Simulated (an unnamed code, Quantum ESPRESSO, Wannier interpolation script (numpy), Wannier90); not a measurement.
# Spin Hall response of honeycomb sheet of PBi

Aim: the intrinsic spin Hall conductivity of honeycomb sheet of PBi and its change with filling.

Program: the unnamed code. Level of theory: PBE, plane waves, spinors with spin–orbit coupling; Wannier interpolation. Results are calculated unless marked as measured.

Report form: the programs' logs are mostly left out.

## Step 1: The structure

The cell holds 2 atoms: 1 P and 1 Bi. Its edges and angles: a = 3.692 Å, b = 3.692 Å, c = 14.400 Å, α = 90.0°, β = 90.0°, γ = 120.0°. own sheet built from covalent radii, 13 A of vacuum; start for a relaxation. Vacuum lies along c.

 

## Step 2: Coarse relaxation

The built sheet is only a guess, so atoms and in-plane cell are relaxed first, cheaply: no spin–orbit coupling and a coarse mesh. The height of the cell is held.

Contents of input.yaml:

```yaml
crystal:
  lattice:
    - [3.691544, 0.0, 0.0]
    - [-1.845772, 3.196971, 0.0]
    - [0.0, 0.0, 14.4]
  atoms:
    - { symbol: P, position: [0.33333333, 0.66666667, 0.54861111] }
    - { symbol: Bi, position: [0.66666667, 0.33333333, 0.45138889] }
kpoints:
  mp_grid: { grid: [5, 5, 1] }
scf:
  occupations: { method: fermi_dirac, width: 0.05 }
  max_iter: 100
  lower_state_search: "off"
hamiltonian:
  xc: pbe
  pseudopotentials: { kind: paw, paw: { folder: soft_1 } }
relax:
  adjacent_minimum: "off"
  f_tol: 0.05
  max_steps: 40
  cell: { fix: [c, alpha, beta] }
```

Command:

```bash
dft run input.yaml --threads 4 --pin off --max-ram 10240MiB --backend cpu --events-out ev --progress --plain --runs-dir out
```

Run time: 5.4 s. Hardware: 4 threads of Arm Neoverse V2, shared host; peak memory 0.41 GiB; 8.4 s of CPU time.

Step by step:

```csv
step,energy less that of the first step (eV),largest force component (eV/Å),pressure (GPa),volume (Å³)
1,0.0000,1.7473,3.07,169.95
2,-0.1219,1.4201,-0.86,184.05
3,-0.2329,0.0437,-0.29,193.41
4,-0.2383,0.0152,-0.08,189.94
5,-0.2386,0.0017,-0.01,188.92
6*,-0.2392,0.0018,-0.01,188.92
```

Relaxation steps marked * repeat the geometry before them on a plane-wave basis chosen anew for their cell, so energy and pressure can jump there.

The run keeps the 6 symmetry operations that it works with, so distortions that break them were not tested.

| cell as run | before | after | change |
| --- | --- | --- | --- |
| a (Å) | 3.692 | 3.892 | +5.4 % |
| b (Å) | 3.692 | 3.892 | +5.4 % |

The atoms that moved most (Å, along periodic axes as changes of fractional coordinates times the final cell, across vacuum about the mean position):

```csv
atom,dx,dy,dz,length
P1,0.000,0.000,0.035,0.035
Bi2,0.000,0.000,-0.035,0.035
```

Final coordinates:

```xyz
2
Lattice="3.8922 0.0000 0.0000 -1.9461 3.3707 0.0000 0.0000 0.0000 14.4000" Properties=species:S:1:pos:R:3
P     0.0000    2.2472    7.9352
Bi    1.9461    1.1236    6.4648
```

## Step 3: Relaxation

A finer mesh and a tighter force limit carry the relaxation on; a new start also renews the basis for the changed cell.

input.yaml, the sections that differ from step 2:

```yaml
crystal:
  lattice:
    - [3.8921853339, 0.0, 0.0]
    - [-1.9460926669, 3.3707313754, 0.0]
    - [0.0, 0.0, 14.4]
  atoms:
    - { symbol: P, position: [0.3333333333, 0.6666666667, 0.5510533789] }
    - { symbol: Bi, position: [0.6666666667, 0.3333333333, 0.4489466211] }
kpoints:
  mp_grid: { grid: [7, 7, 1] }
relax:
  adjacent_minimum: "off"
  f_tol: 0.01
  max_steps: 60
  cell: { fix: [c, alpha, beta] }
# scf, hamiltonian: as in step 2
```

The job ended after 2.2 s (4 threads; peak memory 0.42 GiB; 7.6 s of CPU time).

The steps of the relaxation:

| step | energy less that of the first step (eV) | largest force component (eV/Å) | pressure (GPa) | volume (Å³) |
| --- | --- | --- | --- | --- |
| 1 | 0.0000 | 0.0077 | -0.04 | 188.92 |
| 2 | -0.0001 | 0.0440 | -0.03 | 188.09 |
| 3 | -0.0002 | 0.0047 | 0.00 | 188.10 |
| 4* | -0.0002 | 0.0047 | 0.00 | 188.10 |

Relaxation steps marked * repeat the geometry before them on a plane-wave basis chosen anew for their cell, so energy and pressure can jump there.

Forces are held to the 6 operations that the run works with; a distortion that breaks them can't arise in this run.

```
cell as run  before  after  change
      a (Å)   3.892  3.884  -0.2 %
      b (Å)   3.892  3.884  -0.2 %
```

Final coordinates:

```xyz
2
Lattice="3.8838 0.0000 0.0000 -1.9419 3.3634 0.0000 0.0000 0.0000 14.4000" Properties=species:S:1:pos:R:3
P     0.0000    2.2423    7.9368
Bi    1.9419    1.1211    6.4632
```

The relaxations use PAW potentials, the runs below norm-conserving ones.

## Step 4: Self-consistent run

Without spin–orbit coupling the spin Hall conductivity of a non-magnetic crystal vanishes, so the run uses two-component states. It also sets the energy scale for the windows of the Wannier step. A path through the zone is solved too, as a test for the model.

Contents of input.yaml:

```yaml
crystal:
  lattice:
    - [3.88376382, 0.0, 0.0]
    - [-1.94188191, 3.3634381305, 0.0]
    - [0.0, 0.0, 14.4]
  atoms:
    - { symbol: P, position: [0.3333333333, 0.6666666667, 0.5511675223] }
    - { symbol: Bi, position: [0.6666666667, 0.3333333333, 0.4488324777] }
kpoints:
  mp_grid: { grid: [6, 6, 1] }
  band_path:
    path:
      - [0.0, 0.0, 0.0]
      - [0.5, 0.0, 0.0]
      - [0.3333333333, 0.3333333333, 0.0]
      - [0.0, 0.0, 0.0]
    npoints: 15
scf:
  occupations: { method: fermi_dirac, width: 0.05 }
  n_extra_bands: 8
  max_iter: 120
  lower_state_search: "off"
hamiltonian:
  xc: pbe
  pseudopotentials: { kind: nc_fr }
magnetization:
  noncollinear: true
  spin_orbit: true
basis:
  ecutwfc: 720.0
output:
  write_bands: true
  eigenvalues: true
checkpoint:
  write: ck
```

Run time: 16 s. Hardware: 4 threads; peak memory 1.2 GiB.

Read from the output:

* Fermi energy: -0.5508 eV
* gap, the smaller of mesh and path: 1.178 eV

The run, held to time reversal, converged; its Fermi energy lies at -0.55 eV on this program's zero.

The cutoff lies under the one recommended for these potentials, to save time; total energies need not be converged at it.

## Step 5: Topological invariants

The run restarts from the converged density, follows the filled states over planes of the zone, and reads parities where the symmetry of the state allows it.

input.yaml, the sections that differ from step 4:

```yaml
kpoints:
  mp_grid: { grid: [6, 6, 1] }
checkpoint:
  read: ck
output:
  topological_invariants: true
# crystal, scf, hamiltonian, magnetization, basis: as in step 4
```

Run time: 12 s. Hardware: 4 threads; peak memory 1.1 GiB.

Planes of the zone:

```
normal   place  result
    b3  centre   ν = 0
```

The Z₂ index is 0: no edge states are protected by time reversal.

## Step 6: Wannier functions

The dense sums are done on a tight-binding model made from this coarse mesh. The frozen window covers the Fermi energy, where the model has to be best; the outer window reaches high to give the trial orbitals states to project on.

Trial orbitals: P 3s, P 3p, Bi 6s and Bi 6p (16 spinor functions). The windows are counted from -0.52 eV, midway between the highest filled and the lowest empty state of the run before: outer to 10.0 eV above it, frozen to 2.9 eV.

Changes to input.yaml since step 5:

```diff
@@ -25,3 +25,12 @@
   read: ck
+  post_process_only: true
 output:
-  topological_invariants: true
+  wannier:
+    kmesh: [4, 4, 1]
+    projections:
+      - { species: P, l: s, shell: 3 }
+      - { species: P, l: p, shell: 3 }
+      - { species: Bi, l: s, shell: 6 }
+      - { species: Bi, l: p, shell: 6 }
+    seedname: w
+    disentanglement: { window: [-13.92, 9.48], frozen_window: [-13.92, 2.41] }
```

Elapsed: 25 s, on 4 threads; peak memory 1.1 GiB.

The run warns that some states missed the solver's threshold; the test on the path below shows whether that reached the model.

The run wrote the overlaps, projections and energies for the next step.

## Step 7: Berry-phase sums

The spin Berry curvature peaks sharply where spin–orbit coupling splits states near the Fermi energy, so the sum is repeated on finer meshes, and a temperature smooths the occupation step.

A script picks the subspace from the projections, lowers the spread by a short descent, and takes spin and orbital operators from the orthonormalised projections. Pairs of states closer than 0.02 eV are damped in the spin and orbital sums (the key broadening serves the optics alone). Meshes are rounded to multiples of the Wannier mesh, and the results are averaged over the point group, which imposes its zeros and equalities. The tops of the windows are set anew from the energies on the Wannier mesh. The cell holds 14.4 Å along the normal, vacuum included. Logs give S/cm of that cell; tables and results give the sheet's conductance, and components with a current or field along the normal have no meaning.

Contents of berry.in:

```
seed = w
model = projections
fermi_energy = -0.52381
temperature = 100
threads = 4
meshes = 48 48 1  104 104 1  156 156 1
reduce_mesh = true
outer_window = -13.92 9.23
frozen_window = -13.92 2.82
subspace_iterations = 15
spread_steps = 150
start = atomic
broadening = 0.1
plane = -0.5 -0.5 -0.0  1 0 0  0 1 0
plane_points = 61
bands_file = bands.tsv
path = 0 0 0  0.5 0 -0  0.33333333 0.33333333 -0  0 0 0
check_window = 2.09
```

Command:

```bash
python berry.py berry.in
```

Elapsed: 1.7 s, on 4 threads; peak memory 0.09 GiB; 3.4 s of CPU time.

The model misses the run's bands near the Fermi energy by more than 50 meV r.m.s. or 400 meV, so its sums are not taken as properties.

This step gave:

```
least singular value of the projections            : 0.5369
miss along the path near the Fermi energy, r.m.s.  : 0.05857 eV
miss along the path near the Fermi energy, largest : 0.2036 eV
```

## Step 8: Outcome

| Property | Result |
| --- | --- |
| Hall conductivities | none obtained |

In words: No Hall value is taken from this chain: the model missed its limits, as told above.

[Logs and program files are shortened in this print: banners, set-up blocks, solver, clock and traceback lines can be left out without a mark of their own.]

[Logs are printed without paths, hosts, clocks, repeated set-up lines and the standing remarks that a program may print on its own settings, such as how far it seeks lower states.]

[Hosts, paths, dates, database ids (printed as entryN), source tags and the programs' standing remarks are cut or masked in the printed files.]

[Where a cell is said to come from a database of computed structures, the database is the Materials Project.]

[Lattice constants of own cells that a recipe calls measured were typed without a cited source.]

[This study's Quantum ESPRESSO runs used version 7.5.]
